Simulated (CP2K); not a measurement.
Two runs for the Cl L₂,₃ edge of hypochlorous acid. Run A: CP2K XAS_TDP, all-electron GAPW, PBEh(45%), aug-pc-2, TDA, ZORA, spin–orbit coupling. Run B differs in one setting.

First lines with a strength over 0.0003. A:

```
             atom  energy (eV)  states  strength, one atom
Cl2 (bonded to O)       196.75       2              0.0069
                        198.26       2              0.0052
                        199.03       1              0.0005
                        202.32       2              0.0015
                        202.50       2              0.0011
```

B:

| atom | energy (eV) | states | strength, one atom |
| --- | --- | --- | --- |
| Cl2 (bonded to O) | 197.86 | 2 | 0.0071 |
|  | 199.37 | 2 | 0.0053 |
|  | 200.14 | 1 | 0.0005 |
|  | 203.48 | 2 | 0.0017 |
|  | 203.65 | 2 | 0.0012 |

**Question.** Which was it: the basis, GW2X switched on, the functional?

The functional (functional from PBEh(45%) to BHandHLYP; the lines alone don't name the new value). A functional moves all lines by electronvolts and changes their spacings and strengths. The lowest line over the strength cut lies at 197.86 eV, against 196.75 eV (PBEh(45%), aug-pc-2).

Wall times of the underlying runs (CP2K, core-level spectrum, ClHO, 3 atoms, basis aug-pc-2), all on 2 threads of Arm Neoverse V2, shared host:

| level | wall time |
| --- | --- |
| PBEh(45%), all-electron | 32 s |
| BHandHLYP, all-electron | 33 s |

[Banner, clock and machine lines of the logs are left out without a mark of their own.]

[Logs are printed without paths, hosts, clocks, repeated set-up lines and the standing remarks that a program may print on its own settings, such as how far it seeks lower states.]

[Hosts, paths, dates, database ids (printed as entryN), source tags and the programs' standing remarks are cut or masked in the printed files.]
